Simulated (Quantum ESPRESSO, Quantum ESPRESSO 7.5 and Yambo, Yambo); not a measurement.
## A GW chain in Yambo: Te2W (2H monolayer)

How does a plane-wave GW calculation on Te2W (2H monolayer) run from the first input to the gap?

Method: PBE and many-body steps on it, plane waves, in Quantum ESPRESSO 7.5 and Yambo 5.3.0.

**1. The starting structure**

The cell holds 3 atoms: 1 W and 2 Te. Its edges and angles: a = 3.563 Å, b = 3.563 Å, c = 17.000 Å, α = 90.0°, β = 90.0°, γ = 120.0°. Vacuum lies along c.

The structure was relaxed with PBE. The runs that relaxed it are not among those shown. Spin-orbit coupling is left out unless a step names it.

**2. Ground state**

This step: Quantum ESPRESSO 7.5; DFT, PBE, plane waves, norm-conserving pseudopotentials.

The ground-state density comes first.

Input file pw.in:

```
&control
  calculation = 'scf'
  prefix = 'x'
  outdir = 'o'
  pseudo_dir = 'pseudo'
/
&system
  ibrav = 0
  nat = 3
  ntyp = 2
  ecutwfc = 88.0
  nbnd = 36
  force_symmorphic = .true.
/
&electrons
  conv_thr = 1e-10
  electron_maxstep = 80
  mixing_beta = 0.5
/
ATOMIC_SPECIES
  W 183.84 W.upf
  Te 127.6 Te.upf
CELL_PARAMETERS angstrom
  3.5631812421 -0.0000000000 0.0000000000
  -1.7815906210 3.0858054739 0.0000000000
  0.0000000000 0.0000000000 17.0000000000
ATOMIC_POSITIONS crystal
  W 0.3333333333 0.6666666667 0.5000000000
  Te 0.6666666667 0.3333333333 0.6068176499
  Te 0.6666666667 0.3333333333 0.3931823501
K_POINTS automatic
  12 12 1 0 0 0
```

On the command line:

```sh
$ OMP_NUM_THREADS=1 mpirun -n 4 pw.x -nk 4 -in pw.in > pw.out
```

Output:

```text
Program PWSCF v.7.5 starts

     This program is part of the open-source Quantum ESPRESSO suite
     for quantum simulation of materials; please cite
         "P. Giannozzi et al., J. Phys.:Condens. Matter 21 395502 (2009);
         "P. Giannozzi et al., J. Phys.:Condens. Matter 29 465901 (2017);
         "P. Giannozzi et al., J. Chem. Phys. 152 154105 (2020);
     in publications or presentations arising from this work. More details at
     Message from routine setup:
     using ibrav=0 with symmetry is DISCOURAGED, use correct ibrav instead

     G-vector sticks info

     bravais-lattice index     =            0
     lattice parameter (alat)  =       6.7334  a.u.
     unit-cell volume          =    1261.3975 (a.u.)^3
     number of atoms/cell      =            3
     number of atomic types    =            2
     number of electrons       =        62.00
     number of Kohn-Sham states=           36
     kinetic-energy cutoff     =      88.0000  Ry
     charge density cutoff     =     352.0000  Ry
     scf convergence threshold =      1.0E-10
     mixing beta               =       0.5000
     number of iterations used =            8  plain     mixing
     Exchange-correlation= PBE
                           (   1   4   3   4   0   0   0)

     celldm(1)=   6.733437  celldm(2)=   0.000000  celldm(3)=   0.000000
     celldm(4)=   0.000000  celldm(5)=   0.000000  celldm(6)=   0.000000

     crystal axes: (cart. coord. in units of alat)
               a(1) = (   1.000000  -0.000000   0.000000 )
               a(2) = (  -0.500000   0.866025   0.000000 )
               a(3) = (   0.000000   0.000000   4.771017 )

     reciprocal axes: (cart. coord. in units 2 pi/alat)
               b(1) = (  1.000000  0.577350 -0.000000 )
               b(2) = (  0.000000  1.154701 -0.000000 )
               b(3) = ( -0.000000 -0.000000  0.209599 )
     Pseudo is Norm-conserving + core correction, Zval = 14.0
     Generated using ONCVPSP code by D. R. Hamann
     Using radial grid of 1396 points,  8 beta functions with:
     Pseudo is Norm-conserving + core correction, Zval = 24.0
     Generated using ONCVPSP code by D. R. Hamann
     Using radial grid of 1294 points,  8 beta functions with:
     W                14.00   183.84000     W ( 1.00)
     Te               24.00   127.60000     Te( 1.00)

     12 Sym. Ops. (no inversion) found

   Cartesian axes

     site n.     atom                  positions (alat units)
         1        W      tau(   1) = (  -0.0000000   0.5773503   2.3855087  )
         2        Te     tau(   2) = (   0.5000000   0.2886751   2.8951376  )
         3        Te     tau(   3) = (   0.5000000   0.2886751   1.8758799  )

     number of k points=    19
                       cart. coord. in units 2pi/alat
        k(    1) = (   0.0000000   0.0000000   0.0000000), wk =   0.0138889
        k(    2) = (   0.0000000   0.0962250   0.0000000), wk =   0.0833333
        k(    3) = (   0.0000000   0.1924501   0.0000000), wk =   0.0833333
        k(    4) = (   0.0000000   0.2886751   0.0000000), wk =   0.0833333
        k(    5) = (   0.0000000   0.3849002   0.0000000), wk =   0.0833333
        k(    6) = (   0.0000000   0.4811252   0.0000000), wk =   0.0833333
        k(    7) = (   0.0000000  -0.5773503   0.0000000), wk =   0.0416667
        k(    8) = (   0.0833333   0.1443376   0.0000000), wk =   0.0833333
        k(    9) = (   0.0833333   0.2405626   0.0000000), wk =   0.1666667
        k(   10) = (   0.0833333   0.3367877   0.0000000), wk =   0.1666667
     [... 7 further rows ...]
        k(   18) = (   0.2500000   0.5292377   0.0000000), wk =   0.1666667
        k(   19) = (   0.3333333   0.5773503   0.0000000), wk =   0.0277778

     Dense  grid:   140513 G-vectors     FFT dimensions: (  45,  45, 192)

     Initial potential from superposition of free atoms

     starting charge      61.9991, renormalised to      62.0000
     Starting wfcs are   36 randomized atomic wfcs

     per-process dynamical memory:   148.2 Mb

     Self-consistent Calculation

     iteration #  1     ecut=    88.00 Ry     beta= 0.50

     Threshold (ethr) on eigenvalues was too large:
     Diagonalizing with lowered threshold

     total energy              =   -1273.64508498 Ry
     estimated scf accuracy    <       0.14896969 Ry

     iteration #  2     ecut=    88.00 Ry     beta= 0.50

     total energy              =   -1273.62019049 Ry
     estimated scf accuracy    <       0.67918985 Ry

     iteration #  3     ecut=    88.00 Ry     beta= 0.50

     total energy              =   -1273.70665451 Ry
     estimated scf accuracy    <       0.00792651 Ry

     iteration #  4     ecut=    88.00 Ry     beta= 0.50

     total energy              =   -1273.70774838 Ry
     estimated scf accuracy    <       0.00071125 Ry

     iteration #  5     ecut=    88.00 Ry     beta= 0.50

     total energy              =   -1273.70782798 Ry
     estimated scf accuracy    <       0.00005605 Ry

     iteration #  6     ecut=    88.00 Ry     beta= 0.50

     total energy              =   -1273.70784182 Ry
     estimated scf accuracy    <       0.00001327 Ry

     iteration #  7     ecut=    88.00 Ry     beta= 0.50

     total energy              =   -1273.70784187 Ry
     estimated scf accuracy    <       0.00000180 Ry

     iteration #  8     ecut=    88.00 Ry     beta= 0.50

     total energy              =   -1273.70784274 Ry
     estimated scf accuracy    <       0.00000122 Ry

     iteration #  9     ecut=    88.00 Ry     beta= 0.50

     total energy              =   -1273.70784270 Ry
     estimated scf accuracy    <       0.00000023 Ry

     iteration # 10     ecut=    88.00 Ry     beta= 0.50

     total energy              =   -1273.70784277 Ry
     estimated scf accuracy    <          8.0E-09 Ry

     iteration # 11     ecut=    88.00 Ry     beta= 0.50

     total energy              =   -1273.70784277 Ry
     estimated scf accuracy    <          3.4E-09 Ry

     iteration # 12     ecut=    88.00 Ry     beta= 0.50

     End of self-consistent calculation

          k = 0.0000 0.0000 0.0000 ( 17489 PWs)   bands (ev):

  -156.3915-156.3915-106.4379-106.4379-106.4379-106.4379-106.3765-106.3764
   -71.1047 -35.2972 -35.2812 -35.2812 -33.7290 -33.7290 -33.7190 -33.7190
   -33.6732 -33.6732 -33.6637 -33.6623 -33.6623 -33.6554 -10.0617  -8.9131
    -2.6471   0.9335   1.0931   1.0931   1.9904   1.9904   2.3958   5.9124
     5.9124   6.1724   6.1724   6.7373

          k = 0.0000 0.0962 0.0000 ( 17521 PWs)   bands (ev):

  -156.3915-156.3915-106.4379-106.4379-106.4379-106.4379-106.3765-106.3764
   -71.1045 -35.2982 -35.2866 -35.2829 -33.7280 -33.7278 -33.7198 -33.7186
   -33.6736 -33.6723 -33.6649 -33.6617 -33.6613 -33.6546  -9.9629  -8.8489
    -2.5328   0.7856   0.8274   1.1736   1.8467   1.9988   2.3847   5.5687
     5.6073   5.9779   6.0294   6.9699

          k = 0.0000 0.1925 0.0000 ( 17517 PWs)   bands (ev):

  -156.3915-156.3915-106.4380-106.4380-106.4379-106.4379-106.3765-106.3764
   -71.1040 -35.3014 -35.3010 -35.2875 -33.7250 -33.7248 -33.7213 -33.7164
   -33.6737 -33.6693 -33.6678 -33.6604 -33.6586 -33.6529  -9.6759  -8.6631
    -2.2080   0.1390   0.4065   1.3992   1.5009   1.8387   2.2872   4.8484
     5.1750   5.5380   6.2869   7.2932

          k = 0.0000 0.2887 0.0000 ( 17561 PWs)   bands (ev):

     [... further k-points ...]

     highest occupied, lowest unoccupied level (ev):     2.9039    3.9555

!    total energy              =   -1273.70784277 Ry
     estimated scf accuracy    <          1.9E-11 Ry

     The total energy is the sum of the following terms:
     one-electron contribution =   -3679.23478734 Ry
     hartree contribution      =    1800.70475183 Ry
     xc contribution           =    -177.81942052 Ry
     ewald contribution        =     782.64161325 Ry

     convergence has been achieved in  12 iterations

     XML data file, charge density, pseudopotentials, collected wavefunctions

=------------------------------------------------------------------------------=
   JOB DONE.
=------------------------------------------------------------------------------=
```

Wall time 98 s (4 MPI ranks of Arm Neoverse V1, shared host); peak memory 0.92 GiB.

This step gave:

| Quantity | Value |
| --- | --- |
| total energy | -17329.6780 eV |
| gap | 1.052 eV |
| k of the valence top | 0.3333, 0.3333, 0 |
| k of the conduction bottom | 0.3333, 0.3333, 0 |
| least direct gap | 1.052 eV |

The gap is direct, at (0.333, 0.333, 0.000).

**3. Bands along the symmetry lines**

The cheap functional maps the bands first; the places of the edges decide which points the dearer methods must see.

Input file pw.in:

```
&control
  calculation = 'bands'
  prefix = 'x'
  outdir = 'o'
  pseudo_dir = 'pseudo'
/
&system
  ibrav = 0
  nat = 3
  ntyp = 2
  ecutwfc = 88.0
  nbnd = 37
  force_symmorphic = .true.
/
&electrons
  conv_thr = 1e-9
  electron_maxstep = 80
  diago_full_acc = .true.
  diago_thr_init = 5e-6
/
ATOMIC_SPECIES
  W 183.84 W.upf
  Te 127.6 Te.upf
CELL_PARAMETERS angstrom
  3.5631812421 -0.0000000000 0.0000000000
  -1.7815906210 3.0858054739 0.0000000000
  0.0000000000 0.0000000000 17.0000000000
ATOMIC_POSITIONS crystal
  W 0.3333333333 0.6666666667 0.5000000000
  Te 0.6666666667 0.3333333333 0.6068176499
  Te 0.6666666667 0.3333333333 0.3931823501
K_POINTS crystal
  25
  0.00000000 0.00000000 0.00000000 1
  0.06250000 0.00000000 0.00000000 1
  0.12500000 0.00000000 0.00000000 1
  0.18750000 0.00000000 0.00000000 1
  0.25000000 0.00000000 0.00000000 1
  0.31250000 0.00000000 0.00000000 1
  0.37500000 0.00000000 0.00000000 1
  0.43750000 0.00000000 0.00000000 1
  0.50000000 0.00000000 0.00000000 1
  0.47916667 0.04166667 0.00000000 1
  0.45833333 0.08333333 0.00000000 1
  0.43750000 0.12500000 0.00000000 1
  0.41666666 0.16666666 0.00000000 1
  0.39583333 0.20833333 0.00000000 1
  0.37500000 0.25000000 0.00000000 1
  0.35416666 0.29166666 0.00000000 1
  0.33333333 0.33333333 0.00000000 1
  0.29166666 0.29166666 0.00000000 1
  0.25000000 0.25000000 0.00000000 1
  0.20833333 0.20833333 0.00000000 1
  0.16666666 0.16666666 0.00000000 1
  0.12500000 0.12500000 0.00000000 1
  0.08333333 0.08333333 0.00000000 1
  0.04166667 0.04166667 0.00000000 1
  0.00000000 0.00000000 0.00000000 1
```

Output:

```text
[banner, memory and clock lines left out]
Program PWSCF v.7.5 starts

     Atomic positions and unit cell read from directory:
     o/x.save/

     Message from routine setup:
     using ibrav=0 with symmetry is DISCOURAGED, use correct ibrav instead

     G-vector sticks info

     bravais-lattice index     =            0
     lattice parameter (alat)  =       6.7334  a.u.
     unit-cell volume          =    1261.3975 (a.u.)^3
     number of atoms/cell      =            3
     number of atomic types    =            2
     number of electrons       =        62.00
     number of Kohn-Sham states=           37
     kinetic-energy cutoff     =      88.0000  Ry
     charge density cutoff     =     352.0000  Ry
     Exchange-correlation= PBE
                           (   1   4   3   4   0   0   0)

     celldm(1)=   6.733437  celldm(2)=   0.000000  celldm(3)=   0.000000
     celldm(4)=   0.000000  celldm(5)=   0.000000  celldm(6)=   0.000000

     crystal axes: (cart. coord. in units of alat)
               a(1) = (   1.000000  -0.000000   0.000000 )
               a(2) = (  -0.500000   0.866025   0.000000 )
               a(3) = (   0.000000   0.000000   4.771017 )

     reciprocal axes: (cart. coord. in units 2 pi/alat)
               b(1) = (  1.000000  0.577350 -0.000000 )
               b(2) = (  0.000000  1.154701 -0.000000 )
               b(3) = ( -0.000000 -0.000000  0.209599 )
     Pseudo is Norm-conserving + core correction, Zval = 14.0
     Generated using ONCVPSP code by D. R. Hamann
     Using radial grid of 1396 points,  8 beta functions with:
     Pseudo is Norm-conserving + core correction, Zval = 24.0
     Generated using ONCVPSP code by D. R. Hamann
     Using radial grid of 1294 points,  8 beta functions with:
     W                14.00   183.84000     W ( 1.00)
     Te               24.00   127.60000     Te( 1.00)

     12 Sym. Ops. (no inversion) found

   Cartesian axes

     site n.     atom                  positions (alat units)
         1        W      tau(   1) = (  -0.0000000   0.5773503   2.3855087  )
         2        Te     tau(   2) = (   0.5000000   0.2886751   2.8951376  )
         3        Te     tau(   3) = (   0.5000000   0.2886751   1.8758799  )

     number of k points=    25
                       cart. coord. in units 2pi/alat
        k(    1) = (   0.0000000   0.0000000   0.0000000), wk =   0.0800000
        k(    2) = (   0.0625000   0.0360844   0.0000000), wk =   0.0800000
        k(    3) = (   0.1250000   0.0721688   0.0000000), wk =   0.0800000
[...]
[... 13 further rows ...]
        k(   24) = (   0.0416667   0.0721688   0.0000000), wk =   0.0800000
        k(   25) = (   0.0000000   0.0000000   0.0000000), wk =   0.0800000

     Dense  grid:   140513 G-vectors     FFT dimensions: (  45,  45, 192)

     The potential is recalculated from file :
     o/x.save/charge-density

     Starting wfcs are   36 randomized atomic wfcs +    1 random wfcs

     Band Structure Calculation

     End of band structure calculation

          k = 0.0000 0.0000 0.0000 ( 17489 PWs)   bands (ev):

  -156.3915-156.3915-106.4379-106.4379-106.4379-106.4379-106.3765-106.3764
   -71.1047 -35.2972 -35.2812 -35.2812 -33.7290 -33.7290 -33.7190 -33.7190
   -33.6732 -33.6732 -33.6637 -33.6623 -33.6623 -33.6554 -10.0617  -8.9131
    -2.6471   0.9335   1.0931   1.0931   1.9904   1.9904   2.3958   5.9124
     5.9124   6.1724   6.1724   6.7373   7.3543

          k = 0.0625 0.0361 0.0000 ( 17517 PWs)   bands (ev):

  -156.3915-156.3915-106.4379-106.4379-106.4379-106.4379-106.3765-106.3764
[...]
5.8064   5.9806   6.0592   6.8974   7.4234

          k = 0.1250 0.0722 0.0000 ( 17521 PWs)   bands (ev):

  -156.3915-156.3915-106.4380-106.4380-106.4379-106.4379-106.3765-106.3764
[...]
5.3226   5.7728   6.1512   7.1218   7.6194

[...]
k = 0.0417 0.0722 0.0000 ( 17518 PWs)   bands (ev):

  -156.3915-156.3915-106.4379-106.4379-106.4379-106.4379-106.3765-106.3764
[...]
5.7207   6.0028   6.0158   6.9324   7.4460

          k = 0.0000 0.0000 0.0000 ( 17489 PWs)   bands (ev):

  -156.3915-156.3915-106.4379-106.4379-106.4379-106.4379-106.3765-106.3764
[...]
-33.6732 -33.6732 -33.6637 -33.6623 -33.6623 -33.6554 -10.0617  -8.9131
    -2.6471   0.9335   1.0931   1.0931   1.9904   1.9904   2.3958   5.9124
     5.9124   6.1724   6.1724   6.7373   7.3543

     XML data file, pseudopotentials, collected wavefunctions
```

Elapsed: 27 s, on 4 MPI ranks; peak memory 0.64 GiB.

This step gave:

| Item | Value |
| --- | --- |
| gap | 1.052 eV |
| k of the valence top | 0.3333, 0.3333, 0 |
| k of the conduction bottom | 0.3333, 0.3333, 0 |
| least direct gap | 1.052 eV |

The gap is 1.052 eV, as in the run before at this level.

Electronic bands along the path, in eV, zero at the top of the highest filled band:

```csv
point,band 28,band 29,band 30,band 31,band 32,band 33,band 34,band 35
Γ,-1.81,-0.91,-0.91,-0.51,3.01,3.01,3.27,3.27
halfway,-1.80,-1.41,-1.18,-0.89,1.58,2.18,2.37,3.63
M,-2.44,-1.81,-0.97,-0.56,1.70,2.02,2.88,3.39
halfway,-2.87,-2.46,-1.80,-0.31,1.55,2.25,2.61,3.54
K,-3.20,-3.17,-1.89,0.00,1.05,2.07,2.79,4.20
halfway,-2.64,-1.71,-1.08,-0.63,1.34,1.94,2.13,3.65
Γ,-1.81,-0.91,-0.91,-0.51,3.01,3.01,3.27,3.27
```

(Continued in part 2 of 3.)

[Paths, hosts, dates, memory and timing lines, banners, echoed tables and standing remarks are left out of the program output.]

[Logs are printed without paths, hosts, clocks, repeated set-up lines and the standing remarks that a program may print on its own settings, such as how far it seeks lower states.]

[Runs of the session that timed out or met a known fault of the program may be left out.]

[Hosts, paths, dates, database ids (printed as entryN), source tags and the programs' standing remarks are cut or masked in the printed files.]
